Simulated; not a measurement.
# Deformation potentials of SiO2 (Stishovite) by GW

Does the cheap functional get the change of gap under strain right for SiO2 (Stishovite)?

Method: a semilocal functional, HSE06 and G0W0, plane waves, PAW.

## (1) The structure

It takes space group P4_2/mnm (No. 136, tetragonal). Conventional cell: a = 4.177 Å, b = 4.177 Å, c = 2.665 Å, α = 90.00°, β = 90.00°, γ = 90.00°. Si has 6 O at 1.76 to 1.80 Å nearest. O has 3 Si at 1.76 to 1.80 Å nearest. Farther neighbours and most contacts between anions are not listed.

The cell is from the Crystallography Open Database; the positions were relaxed with PBE.

## (2) Unstrained: PBE

This step: DFT, PBE, plane waves, PAW; PAW set soft_1.

Contents of input.yaml:

```yaml
crystal:
  lattice:
    - [4.1773, 0.0, 0.0]
    - [0.0, 4.1773, 0.0]
    - [0.0, 0.0, 2.6652]
  atoms:
    - { symbol: Si, position: [0.0, 0.0, 0.0] }
    - { symbol: Si, position: [0.5, 0.5, 0.5] }
    - { symbol: O, position: [0.305489156, 0.305489156, 0.0] }
    - { symbol: O, position: [0.194510844, 0.805489156, 0.5] }
    - { symbol: O, position: [0.694510844, 0.694510844, 0.0] }
    - { symbol: O, position: [0.805489156, 0.194510844, 0.5] }
kpoints:
  mp_grid: { grid: [6, 6, 8] }
  band_path:
    path:
      - [0.0, 0.0, 0.0]
      - [0.0, 0.5, 0.0]
      - [0.5, 0.5, 0.0]
      - [0.0, 0.0, 0.5]
      - [0.0, 0.5, 0.5]
      - [0.5, 0.5, 0.5]
    npoints: 1
hamiltonian:
  xc: pbe
  pseudopotentials: { kind: paw, paw: { folder: soft_1 } }
scf:
  occupations: { method: fermi_dirac, width: 0.02 }
  n_extra_bands: 6
output:
  eigenvalues: true
  write_density: true
  write_potential: true
  elf: true
  volumetric_format: npy
```

On the command line:

```console
> dft run input.yaml --threads 3 --pin off --max-ram 92160MiB --backend cuda --events-out ev --progress --plain --runs-dir out --devices 1 --max-vram 13GiB
```

Numbers of over 12 decimals in the logs are rounded to 6 here.

The log of the run:

```text
scf.n_extra_bands = 6 over 16 filled bands (N_el = 32.0): the run solves 22 bands
GPUs: using 1 of 1 available (devices: 1).
Engine: dft, x86_64-unknown-linux-gnu
Pseudopotentials: kind: paw
Pseudopotential: Si, paw, valence charge 4, recommended cutoff 420 eV (normal), soft_1/Si.paw
Pseudopotential: O, paw, valence charge 6, recommended cutoff 420 eV (normal), soft_1/O.paw
Functional definition: PBE
  parameter kappa = 0.804
  parameter beta = 0.066725
  exchange = pbe_x(kappa = kappa, mu = beta*pi^2/3)
  correlation = pbe_c(beta = beta)
device memory: the entry about to start is reckoned to put 1.5 GiB on a device that reports 66.7 GiB free (of which the cap on the GPU budget leaves the run 13.0 GiB)
GPU FFT provider: cuFFT
GPU libraries: cuBLAS 13.8.2, cuFFT 12.4.0, cuSOLVER 12.3.4
Crystal: 6 atoms, lattice volume = 46.507 Å³
Basis set: ecut = 420 eV, 913 PW (Γ)
Bands: 22, of which v1, the nominal top of the filled ones, is band 16 counted from 1 (15 counted from 0)
Symmetry: 16 space group operations
Space group: P42/mnm (ITA 136), of the structure as read, at distance tolerance 3.6e-5 Å
k-points: 50 of 288
Non-local potential: Si, projectors of the file, l = 0: 2, l = 1: 2, l = 2: 1
Non-local potential: O, projectors of the file, l = 0: 2, l = 1: 2, l = 2: 1
PAW form: soft (Blöchl's): semilocal exchange-correlation on the pseudo side does not see the compensation charge
PAW one-centre angular grid: Si, 110 points (default); XC on 64 Gauss nodes
PAW one-centre angular grid: O, 110 points (default); XC on 64 Gauss nodes
Initial density: superposition of atomic densities (chi_scale 0.1, normalization cell, long waves kept (reshape's long-wave potential 0.00 eV rms))
Initial wavefunctions: pseudopotential atomic-orbital guess
GPU buffer pool allocated for 16200 grid points (all kernels)
GPU transforms: local potential and band sums: pruned to the plane-wave sphere, on 27×27×18
Functional: x = pbe(κ = 0.804, μ = 0.219515), c = pbe(β = 0.066725)
SCF iter   1: F=—  HF=-3549.219234 eV  |F-HF|=—  |Δ(HF+E_count)|=         —  Δρ=1.49e-1  dr2=8.33e0  ethr=3.10e-3  ⟨swp⟩=6.3  Hψ=5997  notcnv=0
preconditioner: auto → none  [insulator: Δε(μ)=6.744 eV  Ē_g=19.695 eV  σ=0.020 eV  W_gap=1.00  n_scr=10 (ndim 8)  ℏωp=30.8 eV  f_vac=0.000  D(μ)=0.00/eV (n_scr^D=0)  ε∞_Penn≈3.4]
SCF iter   2: F=—  HF=-3547.098137 eV  |F-HF|=—  |Δ(HF+E_count)|=    2.12e0  Δρ=6.51e-2  dr2=7.15e-1  ethr=3.10e-3  ⟨swp⟩=3.5  Hψ=2921  notcnv=0  defer=100
SCF iter   3: F=—  HF=-3546.955482 eV  |F-HF|=—  |Δ(HF+E_count)|=   1.43e-1  Δρ=2.38e-2  dr2=9.26e-2  ethr=2.24e-3  ⟨swp⟩=2.9  Hψ=2351  notcnv=0  defer=100
SCF iter   4: F=—  HF=-3546.986816 eV  |F-HF|=—  |Δ(HF+E_count)|=   3.13e-2  Δρ=1.59e-3  dr2=6.27e-4  ethr=2.89e-4  ⟨swp⟩=2.0  Hψ=1222  notcnv=0  defer=100
SCF iter   5: F=—  HF=-3546.987227 eV  |F-HF|=—  |Δ(HF+E_count)|=   4.11e-4  Δρ=2.25e-4  dr2=6.39e-6  ethr=1.96e-6  ⟨swp⟩=2.0  Hψ=1779  notcnv=0  defer=100
SCF iter   6: F=—  HF=-3546.987308 eV  |F-HF|=—  |Δ(HF+E_count)|=   8.06e-5  Δρ=3.97e-5  dr2=3.54e-7  ethr=2.00e-8  ⟨swp⟩=2.0  Hψ=1900  notcnv=0  defer=100
SCF iter   7: F=-3546.987308 eV  HF=-3546.987308 eV  |F-HF|=1.56e-9  |Δ(HF+E_count)|=   1.31e-7  Δρ=3.32e-6  dr2=2.68e-9  ethr=3.13e-10  ⟨swp⟩=9.3  Hψ=4536  notcnv=0
SCF 1 converged in 7 iterations: F = -3546.987308 eV  dr2 = 2.68e-9
[...]
device memory: the entry about to start is reckoned to put 0.8 GiB on a device that reports 66.6 GiB free (of which the cap on the GPU budget leaves the run 13.0 GiB)
NSCF: frozen V_eff on 6 k-points
SCF converged after 7 iterations
Free energy (F): -3546.987308 eV
Harris-Foulkes:  -3546.987308 eV  (|F-HF|=1.56e-9)
Internal energy: -3546.987308 eV  (E = F + TS)
E sigma→0 (E₀):  -3546.987308 eV
Fermi energy:    13.387909 eV
--- Per-component energies (eV) ---
  E_band       = 65.754319
  E_kinetic    = 788.937897
  E_local      = -1202.095972  (includes V_loc(G=0)·N_el)
  E_nonlocal   = 250.229227
  E_hartree    = 440.909574
  E_xc         = -405.744291
  E_vxc        = -470.490467  (∫ρ·V_xc dr)
  E_paw        = -1678.671790  (= ΣΔE_a)
  E_vpaw       = -182.647399  (= ΣTr[D̂ρ^β])
  E_aug_tail   = 0.003175  (compensation charges beyond the density's cutoff)
  E_ewald      = -1740.555127
  E_smearing   = -0.000000  (= −TS)
  E_closure    = -0.000000  (closes the sum)
  Σ components = -3546.987308   (vs F -3546.987308, Δ=0.00e0)
--- Band table (eV; the first three rows and the last of 50) ---
  k-point 0: bands = [... 12 lower, 8.0859, 9.6836, 9.6836, 10.5746, 16.2013, 17.3380, 19.1070, 19.1070, ... 2 higher]
  k-point 1: bands = [... 12 lower, 7.3642, 9.5322, 9.5322, 10.3839, 16.9240, 18.4282, 19.9961, 19.9961, ... 2 higher]
  k-point 2: bands = [... 12 lower, 6.1776, 9.0548, 9.0548, 9.7788, 18.0726, 20.4806, 20.8105, 21.8733, ... 2 higher]
  k-point 49: bands = [... 12 lower, 8.8220, 8.8220, 9.0085, 9.0085, 17.7620, 17.7620, 21.6483, 21.6483, ... 2 higher]
```

It took 8.2 s on 1 × NVIDIA H100 80GB HBM3 (shared by 6 runs) with 3 threads of AMD EPYC 7R13 (Zen 3), shared host; peak memory 0.87 GiB.

In the SCF lines HF is the Harris–Foulkes energy and dr2 the Hartree energy of the density residual, in eV; the loop may stop once dr2 is under the threshold and the program's other checks hold. Hψ counts applications of the Hamiltonian.

This step gave:

```
gap                  : 5.627 eV
valence top at       : Γ
conduction bottom at : Γ
least direct gap     : 5.627 eV
```

The gap is direct, at Γ.

## (3) Unstrained: G0W0

G0W0 replaces the xc potential by the self-energy, built once from these orbitals. Only a window of levels is corrected, while the sums run over the empty bands that the input names. This step takes PAW set soft_1 files.

This step: G0W0 on PBE, plane waves, PAW; PAW set soft_1.

input.yaml, the sections that differ from step 2:

```yaml
kpoints:
  mp_grid: { grid: [4, 4, 6] }
scf:
  occupations: { method: fixed }
gw:
  n_empty_bands: 174
  ecut_chi: 140
  qp_bands: [v2, c2]
  qp_kpoints: band_edges
  screening: { model: contour_deformation }
# crystal, hamiltonian: as in step 2
# output: removed
```

The log of the run:

```text
GPUs: using 1 of 1 available (devices: 1).
[...]
GPU FFT provider: cuFFT
GPU libraries: cuBLAS 13.8.2, cuFFT 12.4.0, cuSOLVER 12.3.4
Crystal: 6 atoms, lattice volume = 46.507 Å³
Basis set: ecut = 420 eV, 913 PW (Γ)
Bands: 22, of which v1, the nominal top of the filled ones, is band 16 counted from 1 (15 counted from 0)
Symmetry: 16 space group operations
[...]
k-points: 24 of 96
[...]
GPU buffer pool allocated for 16200 grid points (all kernels)
[...]
SCF iter   1: F=—  HF=-3549.219341 eV  |F-HF|=—  |Δ(HF+E_count)|=         —  Δρ=1.50e-1  dr2=8.33e0  ethr=3.10e-3  ⟨swp⟩=4.2  Hψ=2371  notcnv=0  defer=95
[...]
SCF iter   7: F=-3546.987177 eV  HF=-3546.987177 eV  |F-HF|=1.06e-9  |Δ(HF+E_count)|=   5.27e-8  Δρ=3.25e-6  dr2=4.02e-9  ethr=3.13e-10  ⟨swp⟩=9.7  Hψ=2263  notcnv=0
SCF 1 converged in 7 iterations: F = -3546.987177 eV  dr2 = 4.02e-9
[...]
NSCF: frozen V_eff on 24 k-points, pencils in batches of 32, up to order 88
[...]
NSCF: frozen V_eff on 24 k-points
G₀W₀ screening: q 1/24
[... further progress lines ...]
SCF converged after 7 iterations
Free energy (F): -3546.987177 eV
[...]
Internal energy: -3546.987177 eV  (E = F + TS)
E sigma→0 (E₀):  -3546.987177 eV
Fermi energy:    10.574724 eV
[...]
--- Band table (eV; the first three rows and the last of 24) ---
  k-point 0: bands = [... 12 lower, 8.0860, 9.6838, 9.6838, 10.5747, 16.2013, 17.3380, 19.1071, 19.1071, ... 2 higher]
  k-point 1: bands = [... 12 lower, 6.9515, 9.4089, 9.4089, 10.2309, 17.3391, 19.1264, 20.5820, 20.5820, ... 2 higher]
  k-point 2: bands = [... 12 lower, 5.8511, 8.5924, 8.5924, 9.1390, 18.5658, 20.9577, 21.4045, 22.9374, ... 2 higher]
  k-point 23: bands = [... 12 lower, 8.8221, 8.8221, 9.0086, 9.0086, 17.7621, 17.7621, 21.6484, 21.6484, ... 2 higher]
--- G₀W₀: contour deformation, 6 samples at zero and on the imaginary axis and 2 off it, 96 q-points, 174 empty bands' worth ---
  eigenvalues of the whole cell's RPA ε∞ on this k-mesh (on a slab, of 1 + 4πα/V) = 3.2309, 3.2309, 3.3897; static W/v taken at q = 0 is 0.304325
  gw.qp_kpoints: band_edges: 5 of 24 stored k-points solved, in 1 pass; an edge of the gap read off the rows below is read off those points alone
    valence top: of the k-points left out ik 5 came nearest to being solved in a further pass, in band 16 (counted from 1, as in the quasiparticle table): it holds the edge there only if its correction is more favourable than any solved in that band by at least 0.597 eV; those differ by 0.322 eV
    conduction bottom: of the k-points left out ik 12 came nearest to being solved in a further pass, in band 17 (counted from 1, as in the quasiparticle table): it holds the edge there only if its correction is more favourable than any solved in that band by at least 1.189 eV; those differ by 0.171 eV
    ik  band        ε_KS         Σx   Σc(E_QP)       V_xc       Z   E_QP_lin       E_QP  E_QP is
     0    15      9.6838   -27.7914     4.4890   -22.0622  0.8150     8.4349     8.4436  root
     0    16     10.5747   -28.2745     4.7607   -22.2795  0.8125     9.3316     9.3404  root
     0    17     16.2013   -13.8690    -4.3836   -19.8590  0.8463    17.8184    17.8078  root
     0    18     17.3380    -7.7554    -4.5618   -13.5886  0.8622    18.6162    18.6094  root
     1    15      9.4089   -27.5899     4.5408   -21.7608  0.8142     8.1109     8.1206  root
     1    16     10.2309   -27.9578     4.7960   -21.8640  0.8120     8.9230     8.9331  root
     1    17     17.3391   -14.2000    -4.4839   -20.4618  0.8408    19.1310    19.1169  root
     1    18     19.1264    -9.3381    -4.7847   -15.7007  0.8493    20.7163    20.7042  root
[...]
23    15      9.0086   -27.4421     4.9663   -21.0279  0.8083     7.5468     7.5607  root
    23    16      9.0086   -27.4421     4.9663   -21.0279  0.8083     7.5468     7.5607  root
    23    17     17.7621   -11.8276    -4.5881   -18.1004  0.8487    19.4593    19.4467  root
    23    18     17.7621   -11.8276    -4.5881   -18.1004  0.8487    19.4593    19.4467  root
```

Elapsed: 17 s, on 1 × NVIDIA H100 80GB HBM3 (shared by 6 runs) with 3 threads; peak memory 1.2 GiB.

This step gave:

```yaml
bands_summed: 190
rpa_eps_infinity_on_this_mesh_eigenvalues: 3.231, 3.231, 3.390
plane_waves_in_the_screening_matrix: 181
q_points_in_the_mesh: 96
g0w0_gap_on_the_mesh: 8.467 eV
k_of_the_valence_top: 0, 0, 0
k_of_the_conduction_bottom: 0, 0, 0
starting_gap_on_the_mesh: 5.627 eV
z_at_the_valence_top: 0.8125
z_at_the_conduction_bottom: 0.8463
least_direct_g0w0_gap_on_the_computed_points: 8.467 eV
```

The gap on the mesh goes from 5.63 eV to 8.47 eV, a correction of +2.84 eV. Between the two edge states, bare exchange in place of the xc potential would open the gap by 11.99 eV, and correlation takes back 9.14 eV.

## (4) Unstrained: HSE06

The screened hybrid is the usual rung above semilocal functionals: a quarter of exact exchange, cut off beyond a few ångström.

This step: DFT, HSE06, plane waves, PAW; PAW set soft_1.

Changes to input.yaml since step 3:

```diff
@@ -14,4 +14,13 @@
   mp_grid: { grid: [4, 4, 6] }
+  band_path:
+    path:
+      - [0.0, 0.0, 0.0]
+      - [0.0, 0.5, 0.0]
+      - [0.5, 0.5, 0.0]
+      - [0.0, 0.0, 0.5]
+      - [0.0, 0.5, 0.5]
+      - [0.5, 0.5, 0.5]
+    npoints: 1
 hamiltonian:
-  xc: pbe
+  xc: hse06
   pseudopotentials: { kind: paw, paw: { folder: soft_1 } }
@@ -19,7 +28,8 @@
   occupations: { method: fixed }
-gw:
-  n_empty_bands: 174
-  ecut_chi: 140
-  qp_bands: [v2, c2]
-  qp_kpoints: band_edges
-  screening: { model: contour_deformation }
+  n_extra_bands: 6
+output:
+  eigenvalues: true
+  write_density: true
+  write_potential: true
+  elf: true
+  volumetric_format: npy
```

The log of the run:

```text
[...]
GPUs: using 1 of 1 available (devices: 1).
[...]
davidson cushion auto → on  (no smearing: the cushion is to keep the highest requested band from converging to the state above it; pin scf.eigensolver.cushion to override)
[...]
GPU FFT provider: cuFFT
GPU libraries: cuBLAS 13.8.2, cuFFT 12.4.0, cuSOLVER 12.3.4
Crystal: 6 atoms, lattice volume = 46.507 Å³
Basis set: ecut = 420 eV, 913 PW (Γ)
Bands: 22, of which v1, the nominal top of the filled ones, is band 16 counted from 1 (15 counted from 0)
Symmetry: 16 space group operations
[...]
k-points: 24 of 96
[...]
GPU buffer pool allocated for 16200 grid points (all kernels)
[...]
SCF iter   1: F=—  HF=-3549.197054 eV  |F-HF|=—  |Δ(HF+E_count)|=         —  Δρ=1.50e-1  dr2=8.35e0  ethr=1.00e-1  ⟨swp⟩=5.2  Hψ=1909  notcnv=0
[...]
SCF iter   5: F=-3547.000117 eV  HF=-3547.000117 eV  |F-HF|=6.30e-7  |Δ(HF+E_count)|=   8.79e-4  Δρ=2.50e-4  dr2=1.16e-5  ethr=1.34e-5  ⟨swp⟩=3.8  Hψ=1501  notcnv=0  defer=3
SCF 1 stopped early in 5 iterations: F = -3547.000117 eV  dr2 = 1.16e-5
[...]
GPU FFT provider: cuFFT
GPU libraries: cuBLAS 13.8.2, cuFFT 12.4.0, cuSOLVER 12.3.4
[...]
GPU buffer pool allocated for 16200 grid points (all kernels)
[...]
Exchange kernel: α = 0.2500, screened, ω = 0.2079 Å⁻¹, Wigner–Seitz truncation, v(0) = 1037.1077 eV·Å³, q-mesh 4×4×6, nearest image of the exchange supercell L = 15.99 Å, pair-density grid 30×30×18, without the augmentation charges, whose exchange is taken in its separable form by FFT convolution over the k-point mesh (the finest that the files' search goes to), smooth part of the exact exchange by density-matrix convolution in up to 1.22 GiB of GPU memory as planned if the GPU has room (build and FFT work areas not counted)
Frozen-core exchange: fock
SCF iter   1: F=—  HF=-3547.846871 eV  |F-HF|=—  |Δ(HF+E_count)|=         —  Δρ=9.29e-3  dr2=2.45e-2  ethr=3.63e-7  ⟨swp⟩=8.6  Hψ=3268  notcnv=0
[...]
SCF iter   7: F=-3547.845843 eV  HF=-3547.845843 eV  |F-HF|=7.77e-8  |Δ(HF+E_count)|=   4.76e-6  Δρ=1.57e-5  dr2=3.86e-7  ethr=4.91e-9  ⟨swp⟩=4.0  Hψ=2002  notcnv=0
SCF 2 stopped early in 7 iterations: F = -3547.845843 eV  dr2 = 3.86e-7
[...]
hybrid outer 1: dexx = +1.094e-2 eV, tail = 1.49e-5 eV
GPU FFT provider: cuFFT
GPU libraries: cuBLAS 13.8.2, cuFFT 12.4.0, cuSOLVER 12.3.4
GPU buffer pool allocated for 16200 grid points (all kernels)
[...]
Frozen-core exchange: fock
SCF iter   1: F=—  HF=-3547.845915 eV  |F-HF|=—  |Δ(HF+E_count)|=         —  Δρ=3.74e-5  dr2=3.61e-7  ethr=2.32e-7  ⟨swp⟩=3.9  Hψ=1383  notcnv=0
[...]
SCF iter   3: F=-3547.845915 eV  HF=-3547.845915 eV  |F-HF|=2.00e-8  |Δ(HF+E_count)|=   1.04e-8  Δρ=1.04e-5  dr2=3.67e-8  ethr=2.93e-10  ⟨swp⟩=3.2  Hψ=1644  notcnv=0
SCF 3 converged in 3 iterations: F = -3547.845915 eV  dr2 = 3.67e-8
hybrid outer 2: dexx = +1.468e-7 eV, tail = 8.16e-8 eV, Δε = 1.56e-3 eV (about 1.28e-4 eV left of the loop's levels)
the search or the solves at the SCF's close seem to have found levels that the self-consistency loop had missed (the run counts 1). By its estimate they hold under 1e-12 electrons; where the run keeps them, the occupations were computed again with them
[...]
hybrid SCF converged: 2 outer / 10 inner (+5 warm-up), last move |dexx| = 1.47e-7 eV, tail = 8.16e-8 eV
Stability not checked: this state was not tested for a lower state beside it, because the functional holds exact exchange (a hybrid, or Hartree-Fock), whose exchange loop this test does not read (fock_operator; see scf.lower_state_search)
Free energy (F): -3547.845915 eV
Frozen-core exchange: fock
[...]
Internal energy: -3547.845915 eV  (E = F + TS)
E sigma→0 (E₀):  -3547.845915 eV
Fermi energy:    9.191728 eV
[...]
--- Band table (eV; the first three rows and the last of 24) ---
  k-point 0: bands = [... 12 lower, 6.7980, 8.3517, 8.3517, 9.1917, 16.9271, 17.9623, 19.8205, 19.8205, ... 2 higher]
  k-point 1: bands = [... 12 lower, 5.6099, 8.0517, 8.0517, 8.8234, 18.1317, 19.8950, 21.4024, 21.4024, ... 2 higher]
  k-point 2: bands = [... 12 lower, 4.1859, 7.1523, 7.1523, 7.6666, 19.4086, 22.0357, 22.1934, 23.9536, ... 2 higher]
  k-point 23: bands = [... 12 lower, 7.3945, 7.3945, 7.5125, 7.5125, 18.5188, 18.5188, 22.4253, 22.4253, ... 2 higher]
```

The job ended after 17 s (1 × NVIDIA H100 80GB HBM3 (shared by 6 runs) with 3 threads; peak memory 1.3 GiB).

This step gave:

```yaml
gap: 7.735 eV
valence_top_at: Γ
conduction_bottom_at: Γ
least_direct_gap: 7.735 eV
exact_exchange_fraction: 0.25
```

The gap stands +2.11 eV against PBE.

## (5) Hydrostatic -2.0 %: PBE

This step: DFT, PBE, plane waves, PAW; PAW set soft_1.

The cell differs from the one that the last finished run ended in (a 4.177 → 4.094 Å, b 4.177 → 4.094 Å, c 2.665 → 2.612 Å).

Contents of input.yaml:

```yaml
crystal:
  lattice:
    - [4.093754, 0.0, 0.0]
    - [0.0, 4.093754, 0.0]
    - [0.0, 0.0, 2.611896]
  atoms:
    - { symbol: Si, position: [0.0, 0.0, 0.0] }
    - { symbol: Si, position: [0.5, 0.5, 0.5] }
    - { symbol: O, position: [0.303622786, 0.303622786, 0.0] }
    - { symbol: O, position: [0.196377214, 0.803622786, 0.5] }
    - { symbol: O, position: [0.696377214, 0.696377214, 0.0] }
    - { symbol: O, position: [0.803622786, 0.196377214, 0.5] }
kpoints:
  mp_grid: { grid: [6, 6, 8] }
  band_path:
    path:
      - [0.0, 0.0, 0.0]
      - [0.0, 0.5, 0.0]
      - [0.5, 0.5, 0.0]
      - [0.0, 0.0, 0.5]
      - [0.0, 0.5, 0.5]
      - [0.5, 0.5, 0.5]
    npoints: 1
hamiltonian:
  xc: pbe
  pseudopotentials: { kind: paw, paw: { folder: soft_1 } }
scf:
  occupations: { method: fermi_dirac, width: 0.02 }
  n_extra_bands: 6
output:
  eigenvalues: true
```

The log of the run:

```text
[...]
GPUs: using 1 of 1 available (devices: 1).
[...]
GPU FFT provider: cuFFT
GPU libraries: cuBLAS 13.8.2, cuFFT 12.4.0, cuSOLVER 12.3.4
Crystal: 6 atoms, lattice volume = 43.772 Å³
Basis set: ecut = 420 eV, 825 PW (Γ)
Bands: 22, of which v1, the nominal top of the filled ones, is band 16 counted from 1 (15 counted from 0)
Symmetry: 16 space group operations
[...]
k-points: 50 of 288
[...]
GPU buffer pool allocated for 16200 grid points (all kernels)
[...]
SCF iter   1: F=—  HF=-3549.055741 eV  |F-HF|=—  |Δ(HF+E_count)|=         —  Δρ=1.62e-1  dr2=8.82e0  ethr=3.10e-3  ⟨swp⟩=6.3  Hψ=6008  notcnv=0
[...]
SCF iter   7: F=-3546.618068 eV  HF=-3546.618068 eV  |F-HF|=4.04e-10  |Δ(HF+E_count)|=   1.12e-7  Δρ=3.75e-6  dr2=3.66e-9  ethr=3.13e-10  ⟨swp⟩=9.3  Hψ=4617  notcnv=0
SCF 1 converged in 7 iterations: F = -3546.618068 eV  dr2 = 3.66e-9
[...]
SCF converged after 7 iterations
Free energy (F): -3546.618068 eV
[...]
Internal energy: -3546.618068 eV  (E = F + TS)
E sigma→0 (E₀):  -3546.618068 eV
Fermi energy:    14.942887 eV
[...]
--- Band table (eV; the first three rows and the last of 50) ---
  k-point 0: bands = [... 12 lower, 9.1405, 10.6488, 10.6488, 11.6057, 18.2801, 18.6273, 20.6092, 20.6092, ... 2 higher]
  k-point 1: bands = [... 12 lower, 8.4185, 10.4810, 10.4810, 11.3885, 18.9586, 19.8147, 21.5425, 21.5425, ... 2 higher]
  k-point 2: bands = [... 12 lower, 7.1361, 9.9612, 9.9612, 10.7052, 19.9548, 22.1733, 22.2783, 23.5188, ... 2 higher]
  k-point 49: bands = [... 12 lower, 9.7841, 9.7841, 9.8746, 9.8746, 19.4047, 19.4047, 23.2052, 23.2052, ... 2 higher]
```

Run time: 5.5 s. Hardware: 1 × NVIDIA H100 80GB HBM3 (shared by 6 runs) with 3 threads; peak memory 0.86 GiB.

Numbers from this step:

```
gap                  : 6.674 eV
valence top at       : Γ
conduction bottom at : Γ
least direct gap     : 6.674 eV
```

The gap is direct, at Γ.

(Continued in part 2 of 3.)

[Paths, hosts, dates, memory and timing lines, banners, echoed tables and standing remarks are left out of the program output.]

[Logs are printed without paths, hosts, clocks, repeated set-up lines and the standing remarks that a program may print on its own settings, such as how far it seeks lower states.]

[Runs of the session that timed out or met a known fault of the program may be left out.]

[Cells called generated may have been cut or substituted from an entry of the Crystallography Open Database or the Materials Project.]

[Hosts, paths, dates, database ids (printed as entryN), source tags and the programs' standing remarks are cut or masked in the printed files.]
